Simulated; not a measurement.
# V2NO2 MXene monolayer in a perpendicular field

What dipole does a perpendicular field induce in the V2NO2 MXene monolayer? A positive field points along +c.

Main program and level: unnamed code; plane-wave DFT, PBE-D3(BJ), built-in PAW.

Most raw output is cut from this account.

**1. The starting structure**

The cell holds 5 atoms: 2 O, 2 V and 1 N. Cell: a = 2.941 Å, b = 2.941 Å, c = 40.172 Å, α = 90.0°, β = 90.0°, γ = 120.0°. Vacuum lies along c.

**2. Relaxing the slab**

The starting cell is a guess, so the in-plane lattice and the atoms are relaxed first, with the slab cut off from its images along the normal.

The input, input.yaml:

```yaml
crystal:
  lattice:
    - [2.940652, 0.0, 0.0]
    - [-1.470326, 2.5466793357, 0.0]
    - [0.0, 0.0, 40.1717308667]
  atoms:
    - { symbol: O, position: [0.3333333333, 0.6666666667, 0.4430976614] }
    - { symbol: V, position: [0.6666666667, 0.3333333333, 0.4711164317], spin: 2.0 }
    - { symbol: "N", position: [0.0, 0.0, 0.5] }
    - { symbol: V, position: [0.3333333333, 0.6666666667, 0.5288835683], spin: 2.0 }
    - { symbol: O, position: [0.6666666667, 0.3333333333, 0.5569023386] }
  periodic: [true, true, false]
magnetization:
  spin_polarized: true
kpoints:
  mp_grid: { grid: [12, 12, 1] }
hamiltonian:
  xc: pbe
  dispersion: d3bj
scf:
  occupations: { method: fermi_dirac, width: 0.05 }
  convergence: { dr2_threshold: 1.0e-09 }
relax:
  f_tol: 0.004
  max_steps: 90
  cell: {}
output:
  write_potential: true
  write_density: true
  volumetric_format: npy
```

Launch:

```console
dft run input.yaml --threads 2 --pin off --max-ram 3072MiB --backend cpu --events-out ev --progress --plain --runs-dir out
```

Run time: 1.8 min. Hardware: 2 threads of Intel Xeon Platinum 8488C (Sapphire Rapids), shared host; peak memory 0.84 GiB; 3.5 min of CPU time.

Step by step:

```tsv
step	energy less that of the first step (eV)	largest force component (eV/Å)	volume (Å³)
1	0.0000	2.0779	300.84
2	-0.3353	0.7331	297.44
3	-0.4025	0.0919	288.30
4	-0.4034	0.0087	290.79
5	-0.4044	0.0098	289.94
6	-0.4045	0.0025	289.83
7*	-0.3979	0.0030	289.83
8	-0.3982	0.0001	289.51
9*	-0.3980	0.0001	289.51
```

Relaxation steps marked * repeat the geometry before them on a plane-wave basis chosen anew for their cell, so energy and pressure can jump there.

Forces are held to the 12 operations that the run works with; a distortion that breaks them can't arise in this run.

```tsv
cell as run	before	after	change
a (Å)	2.941	2.885	-1.9 %
b (Å)	2.941	2.885	-1.9 %
```

The atoms that moved most (Å, along periodic axes as changes of fractional coordinates times the final cell, across vacuum about the mean position):

```tsv
atom	dx	dy	dz	length
O1	0.000	0.000	0.126	0.126
O5	0.000	0.000	-0.126	0.126
```

Final coordinates:

```xyz
5
Lattice="2.8847 0.0000 0.0000 -1.4424 2.4983 0.0000 0.0000 0.0000 40.1717" Properties=species:S:1:pos:R:3
O     0.0000    1.6655   17.9259
V     1.4424    0.8328   18.9250
N     0.0000    0.0000   20.0859
V     0.0000    1.6655   21.2468
O     1.4424    0.8328   22.2458
```

Numbers from this step:

- energy at zero smearing: -7348.4452 eV
- total moment: 0.3283 μB
- site moments: 2.14e-4, 0.1260, 0.002340, 0.1260, 2.14e-4 μB

Site moment by atom:

```tsv
atom	site moment (μB)
O1	0.000
V2	0.126
N3	0.002
V4	0.126
O5	0.000
```

The lattice constant a goes from 2.941 to 2.885 Å.

**3. Single point, field 0**

A sawtooth potential applies the field, turning back in the middle of the vacuum. With the dipole correction the typed value is the field outside the slab. The induced dipole is small, so the SCF threshold is tight.

The cell differs from the one that the last finished run ended in (c 40.172 → 22.320 Å).

The input, input.yaml:

```yaml
crystal:
  lattice:
    - [2.8847343716, 0.0, 0.0]
    - [-1.4423671858, 2.498253249, 0.0]
    - [0.0, 0.0, 22.3199339221]
  atoms:
    - { symbol: O, position: [0.3333333333, 0.6666666667, 0.4032270002] }
    - { symbol: V, position: [0.6666666667, 0.3333333333, 0.4479877602], spin: 0.13 }
    - { symbol: "N", position: [0.0, 0.0, 0.5] }
    - { symbol: V, position: [0.3333333333, 0.6666666667, 0.5520122398], spin: 0.13 }
    - { symbol: O, position: [0.6666666667, 0.3333333333, 0.5967729998] }
magnetization:
  spin_polarized: true
kpoints:
  mp_grid: { grid: [18, 18, 1] }
  band_path:
    path: [[0, 0, 0], [0.5, 0, 0], [0.33333333, 0.33333333, 0], [0, 0, 0]]
    npoints: 16
hamiltonian:
  xc: pbe
  dispersion: d3bj
scf:
  occupations: { method: fermi_dirac, width: 0.05 }
  convergence: { dr2_threshold: 1.0e-10 }
efield:
  axis: 3
  dipole_correction: true
  ramp_position: 0.97
  ramp_width: 0.06
  amplitude: 0
output:
  dos: { projected: true, e_range: [-6, 5] }
  bader: true
  write_potential: true
  write_density: true
  volumetric_format: npy
  elf: true
```

Wall time 2.2 min (2 threads); peak memory 1 GiB.

Numbers from this step:

```yaml
energy_at_zero_smearing: -7348.4719 eV
site_moments: 0.008533, 0.5590, -4.84e-8, -0.5590, -0.008533 μB
work_function_upper_face: 6.301 eV
dipole_along_the_normal: -9.54e-7 e·Å
```

Running mean over a fixed 2.5 Å (it still follows the layers) of the planar mean; the ramp of the sawtooth is left out. Table of electron's electrostatic potential energy less the Fermi level by z:

```tsv
z (Å)	electron's electrostatic potential energy less the Fermi level (eV)
3	6.30
4	6.30
5	6.30
6	6.30
7	6.11
8	2.05
9	-5.42
10	-11.2
11	-11.8
12	-11.7
13	-7.65
14	-0.298
15	5.57
16	6.29
17	6.30
18	6.30
19	6.30
```

The density of states has structure finer than the step of the table below, so its rows give means over 0.25 eV, whole bins alone (the curve runs from -6 to 1.8 eV). Peaks (eV: height): total -5.890: 15.7, -4.620: 12.3, -3.350: 22.6, 0.420: 10.2, 0.810: 23.7, 1.250: 10.8, 1.440: 39.8; up = down -5.890: 7.87, -4.620: 6.13, -3.350: 11.3, 0.420: 5.10, 0.810: 11.8, 1.250: 5.42, 1.440: 19.9.

The density of states by energy, zero at the Fermi level; means over each step; values in states/eV a cell:

```tsv
energy (eV)	total	up = down
-5.75	4.13	2.07
-5.50	3.40	1.70
-5.25	2.83	1.42
-5.00	2.16	1.08
-4.75	3.63	1.81
-4.50	7.50	3.75
-4.25	5.36	2.68
-4.00	4.01	2.00
-3.75	3.74	1.87
-3.50	2.65	1.32
-3.25	3.49	1.74
-3.00	0.953	0.476
-2.75	0.866	0.433
-2.50	1.20	0.602
-2.25	0	0
-2.00	0	0
-1.75	0	0
-1.50	0	0
-1.25	1.36	0.680
-1.00	3.66	1.83
-0.75	2.35	1.17
-0.50	1.45	0.727
-0.25	1.35	0.675
0.00	3.78	1.89
0.25	5.17	2.59
0.50	6.53	3.27
0.75	8.29	4.15
1.00	1.79	0.894
1.25	4.57	2.28
1.50	8.78	4.39
```

Projected DOS per atom over height of the atomic layer and energy from the Fermi level. Layers: O V N V O from below.

Ten even steps from '_' (0.00 states/eV) to '@' (3.16 states/eV), each cell a mean:
```
__::__::__
__@@..@@__
__**..**__
__%%..%%__
__##__##__
__::__::__
__..__..__
__==__==__
__..__..__
__________
__________
__________
..__..__..
__________
--__::__--
--__..__--
==......==
##..__..##
==..__..==
::..__..::
::......::
==--==--==
```
Columns: height of the atomic layer (Å) from 9 to 13.3 (not evenly spaced); rows upwards: energy from the Fermi level (eV) from -5.96 to 1.78.

Projected DOS per atom, spin up over height of the atomic layer and energy from the Fermi level. Layers: O V N V O from below.

Ten even steps from '_' (0.00 states/eV) to '@' (2.77 states/eV), each cell a mean:
```
______::__
__..__@@__
__--__--__
__++__==__
__++__::__
__::______
__..______
__--__..__
__..______
__________
__________
__________
__________
__________
..__..__::
..__..__::
::______::
--..__..==
::..____::
..______..
..____....
::::::..::
```
Columns: height of the atomic layer (Å) from 9 to 13.3 (not evenly spaced); rows upwards: energy from the Fermi level (eV) from -5.96 to 1.78.

Projected DOS per atom, spin down over height of the atomic layer and energy from the Fermi level. Layers: O V N V O from below.

Ten even steps from '_' (0.00 states/eV) to '@' (2.77 states/eV), each cell a mean:
```
__::______
__@@__..__
__--__--__
__==__++__
__::__++__
______::__
______..__
__..__--__
______..__
__________
__________
__________
__________
__________
::__..__..
::__..__..
::______::
==..__..--
::____..::
..______..
....____..
::..::::::
```
Columns: height of the atomic layer (Å) from 9 to 13.3 (not evenly spaced); rows upwards: energy from the Fermi level (eV) from -5.96 to 1.78.

Deep bands are left out, so band numbers here count from the lowest band kept and differ from the log's. The electronic bands at the labelled points (eV, zero at the Fermi level; # counts the bands kept):

```tsv
point	up #10	up #11	up #12	up #13	down #10	down #11	down #12	down #13
Γ	-1.13	-1.13	-0.06	0.29	-1.13	-1.13	-0.06	0.29
halfway	-1.06	-0.16	0.49	0.71	-1.06	-0.16	0.49	0.71
M	-1.33	0.26	0.34	0.82	-1.33	0.26	0.34	0.82
halfway	-0.79	0.20	0.37	0.81	-0.79	0.20	0.37	0.81
K	-0.25	-0.16	0.39	0.88	-0.25	-0.16	0.39	0.88
halfway	-0.80	-0.13	0.56	0.83	-0.80	-0.13	0.56	0.83
Γ	-1.13	-1.13	-0.06	0.29	-1.13	-1.13	-0.06	0.29
```

Site moment by atom:

```tsv
atom	site moment (μB)
O1	0.009
V2	0.559
N3	0.000
V4	-0.559
O5	-0.009
```

Spin density in the ca plane at fractional y = 0.333, with atoms of V and O within 0.2 Å of it.

Values in e/Å³, 5 rows by 16 columns, each cell a mean:
```
 0.00  0.00  0.00  0.00  0.00  0.00  0.00  0.01  0.18  0.07 -0.01  0.00  0.00  0.00  0.00  0.00
 0.00  0.00  0.00  0.00  0.00  0.00  0.00  0.03  0.57  0.20  0.00  0.01 -0.03  0.00  0.00  0.00
 0.00  0.00  0.00  0.00  0.00  0.00  0.00  0.01  0.18  0.07 -0.01  0.00  0.00  0.00  0.00  0.00
 0.00  0.00  0.00  0.00  0.00  0.00  0.00  0.00  0.01  0.01 -0.02 -0.04  0.00  0.00  0.00  0.00
 0.00  0.00  0.00  0.00  0.00  0.00  0.00  0.00  0.01  0.01 -0.02 -0.04  0.00  0.00  0.00  0.00
```
Columns run along c (16.0 Å, from fractional 0.07 to 0.78 of the cell), rows up along a (2.9 Å). Atoms in or near the plane, at fractional coordinates: V at (0.45, 0.67), O at (0.60, 0.67).

ELF of down spins in the ca plane at fractional y = 0.333, with atoms of V and O within 0.2 Å of it. It is the smooth field of the valence electrons, not physical close to the nuclei.

Ten even steps from '0' (0.00) to '9' (0.85), each cell a mean:
```
00000000000000002322552242125898630000000000
00000000000000000016886111148789852000000000
00000000000000000018887111158569952000000000
00000000000000000115885111148889841000000000
00000000000000012432332342114787520000000000
00000000000000025774113673121232100000000000
00000000000000136886225873122100000000000000
00000000000000025763113663111343100000000000
```
Columns run along c (16.0 Å, from fractional 0.12 to 0.83 of the cell), rows up along a (2.9 Å). Atoms in or near the plane, at fractional coordinates: V at (0.45, 0.67), O at (0.60, 0.67).

Electrostatic potential energy in the ca plane at fractional y = 0.333, with atoms of V and O within 0.2 Å of it. With pseudopotentials it is smooth inside the atoms' cores, unlike the true potential.

Ten even steps from '0' (-34 eV) to '9' (6 eV), each cell a mean:
```
99999999999999999999873113677777558999999999
99999999999999999999850000478874003899999999
99999999999999999999840220378883001899999999
99999999999999999999850000578875004999999999
99999999999999999999874224777767668999999999
99999999999999999999987667776545789999999999
99999999999999999999888777776434789999999999
99999999999999999999887667777545789999999999
```
Columns run along c (16.0 Å, from fractional 0.07 to 0.78 of the cell; values clipped at the 3rd and 97th percentile), rows up along a (2.9 Å). Atoms in or near the plane, at fractional coordinates: V at (0.45, 0.67), O at (0.60, 0.67).

The work function of the upper face is 6.30 eV.

**4. Single point, field 0.1 V/Å**

Changes to input.yaml since step 3:

```diff
@@ -29,6 +29,4 @@
   ramp_width: 0.06
-  amplitude: 0
+  amplitude: 0.1
 output:
-  dos: { projected: true, e_range: [-6, 5] }
-  bader: true
   write_potential: true
@@ -36,2 +34 @@
   volumetric_format: npy
-  elf: true
```

The job ended after 92 s (2 threads; peak memory 1 GiB; 3 min of CPU time).

The dipole is 0.0215 e·Å.

**5. Single point, field -0.1 V/Å**

Changes to input.yaml since step 4:

```diff
@@ -29,3 +29,3 @@
   ramp_width: 0.06
-  amplitude: 0.1
+  amplitude: -0.1
 output:
```

Wall time 89 s (2 threads); peak memory 1 GiB; 2.9 min of CPU time.

The dipole is -0.0215 e·Å.

**6. Single point, field 0.5 V/Å**

Changes to input.yaml since step 5:

```diff
@@ -29,3 +29,3 @@
   ramp_width: 0.06
-  amplitude: -0.1
+  amplitude: 0.5
 output:
```

It took 46 s on 2 threads; peak memory 0.76 GiB; 91 s of CPU time.

The dipole is 0.108 e·Å.

**7. Single point, field -0.3 V/Å**

Changes to input.yaml since step 6:

```diff
@@ -29,4 +29,6 @@
   ramp_width: 0.06
-  amplitude: 0.5
+  amplitude: -0.3
 output:
+  dos: { projected: true, e_range: [-6, 5] }
+  bader: true
   write_potential: true
@@ -34 +36,2 @@
   volumetric_format: npy
+  elf: true
```

It took 66 s on 2 threads; peak memory 0.76 GiB.

The dipole is -0.0646 e·Å.

**8. Response, atoms held**

This step: plane-wave DFT, PBE-D3(BJ), built-in PAW; response to a field along the normal, atoms held.

The dipoles give the slope, and the difference of two potentials shows where the field is screened.

This step gave:

```yaml
equivalent_conductor_thickness_p_eps_0ae: 5.406 Å
distance_between_the_outer_atoms: 4.320 Å
```

Dipole of the cell against applied field:

```tsv
applied field (V/Å)	dipole of the cell (e·Å)
-0.300	-0.0646
-0.100	-0.0215
0.000	-9.5e-7
0.100	0.0215
0.500	0.108
```

Total moment against applied field:

```tsv
applied field (V/Å)	total moment (μB)
-0.300	0.0218
-0.100	0.00729
0.000	-2.0e-7
0.100	0.00728
0.500	0.0364
```

Local field over the applied field, running mean. From the potentials at -0.1 and 0.1 V/Å; running mean over 2.5 Å. Table of local field over applied field by z:

z (Å), local field over applied field and a bar:
```
      4.5      1.000 ##############################
      5.0      1.000 ##############################
      5.5      0.998 ##############################
      6.0      0.994 ##############################
      6.5      0.977 #############################
      7.0      0.929 ############################
      7.5      0.818 ########################
      8.0      0.661 ####################
      8.5      0.480 ##############
      9.0      0.303 #########
      9.5      0.155 ####
     10.0      0.065 ##
     10.5      0.024 
     11.0      0.014 
     11.5      0.016 
     12.0      0.035 #
     12.5      0.090 ##
     13.0      0.203 ######
     13.5      0.365 ###########
     14.0      0.546 ################
     14.5      0.720 #####################
     15.0      0.865 ##########################
     15.5      0.952 #############################
     16.0      0.985 ##############################
     16.5      0.996 ##############################
     17.0      0.999 ##############################
     17.5      1.000 ##############################
     18.0      1.000 ##############################
```

Electrons, planar mean, per unit field. Induced electron density against z:

```tsv
z (Å)	induced electron density (e/Å³ per V/Å)
4.02	1.1e-7
4.46	3.5e-7
4.76	7.5e-7
5.21	2.6e-6
5.51	5.8e-6
5.95	1.9e-5
6.40	6.5e-5
6.70	1.4e-4
7.14	4.3e-4
7.44	8.7e-4
7.89	0.00223
8.33	0.00398
8.63	0.00337
9.08	0.00162
9.37	0.00160
9.82	1.6e-4
10.27	3.0e-5
10.56	3.2e-4
11.01	2.4e-5
11.31	-2.4e-5
11.76	-3.2e-4
12.05	-3.0e-5
12.50	-1.6e-4
12.95	-0.00160
13.24	-0.00162
13.69	-0.00337
13.99	-0.00398
14.43	-0.00223
14.88	-8.7e-4
15.18	-4.3e-4
15.62	-1.4e-4
15.92	-6.5e-5
16.37	-1.9e-5
16.81	-5.8e-6
17.11	-2.6e-6
17.56	-7.5e-7
17.86	-3.5e-7
18.30	-1.1e-7
```

By hand: between -0.1 and 0.1 V/Å the dipole changes by 0.04306 e·Å, a slope of 0.2153 e·Å²/V. A perfect conductor of thickness t has p = ε₀AEt, so t = 180.95 × 0.2153 / 7.207 = 5.41 Å (e/ε₀ = 180.95 V·Å, A in Å²).

The induced dipole is that of a conductor 5.41 Å thick.

**9. A changed input**

This step: plane-wave DFT, PBE-D3(BJ), built-in PAW.

An input spoilt on purpose, to show how the run answers: it repeats the earlier run at 0.1 V/Å with scf.max_iter to 3.

Changes to input.yaml since step 7:

```diff
@@ -24,2 +24,3 @@
   convergence: { dr2_threshold: 1.0e-10 }
+  max_iter: 3
 efield:
@@ -29,6 +30,4 @@
   ramp_width: 0.06
-  amplitude: -0.3
+  amplitude: 0.1
 output:
-  dos: { projected: true, e_range: [-6, 5] }
-  bader: true
   write_potential: true
@@ -36,2 +35 @@
   volumetric_format: npy
-  elf: true
```

Wall time 11 s (2 threads); peak memory 0.62 GiB.

The program's message: “Error: did not converge after 3 iterations: dr2 = 1.67e-1 (threshold 1.00e-10), under the density mixer `msr1`, the choice of which `scf.mixing.algorithm: auto` left to the run (`scf.mixing.algorithm: …”

The fault put into the input: too few SCF iterations.

**10. A changed input**

An input spoilt on purpose, to show how the run answers: it repeats the earlier run at 0.1 V/Å with efield.ramp_position from 0.97 to 0.475, and scf.max_iter set to 100.

Changes to input.yaml since step 9:

```diff
@@ -24,3 +24,3 @@
   convergence: { dr2_threshold: 1.0e-10 }
-  max_iter: 3
+  max_iter: 100
 efield:
@@ -28,3 +28,3 @@
   dipole_correction: true
-  ramp_position: 0.97
+  ramp_position: 0.475
   ramp_width: 0.06
```

Elapsed: 0.28 s, on 2 threads; peak memory 0.44 GiB.

The input was rejected at the start.

The program's message: “Error: efield: ion 2 (N) at fractional coordinate 0.5000 along the field axis lies inside the sawtooth ramp with 2 of the planes that the density is read on at each end, [0.4617, 0.5483] — the ramp mu …”

The fault put into the input: the ramp among the atoms.

**11. Results**

```
gap without field                          : none
work function, upper face                  : 6.30 eV
equivalent conductor thickness, atoms held : 5.41 Å
```

What this shows: The induced dipole equals that of a perfect conductor 5.41 Å thick, while the outer atoms lie 4.32 Å apart. There is no gap over 0.03 eV, with or without the field. The magnetic order is the one reached from the typed start; other orders were not compared. The MXene's terminations sit over the metal atoms of its far layer; the site over carbon or nitrogen, which some compounds prefer, was not run.

[Logs are printed without paths, hosts, clocks, repeated set-up lines and the standing remarks that a program may print on its own settings, such as how far it seeks lower states.]

[Hosts, paths, dates, database ids (printed as entryN), source tags and the programs' standing remarks are cut or masked in the printed files.]

[Maps of the electrostatic potential energy from the program leave out the sawtooth potential of an applied field or a dipole correction, so their vacuum need not be flat; planar profiles and work functions include it.]
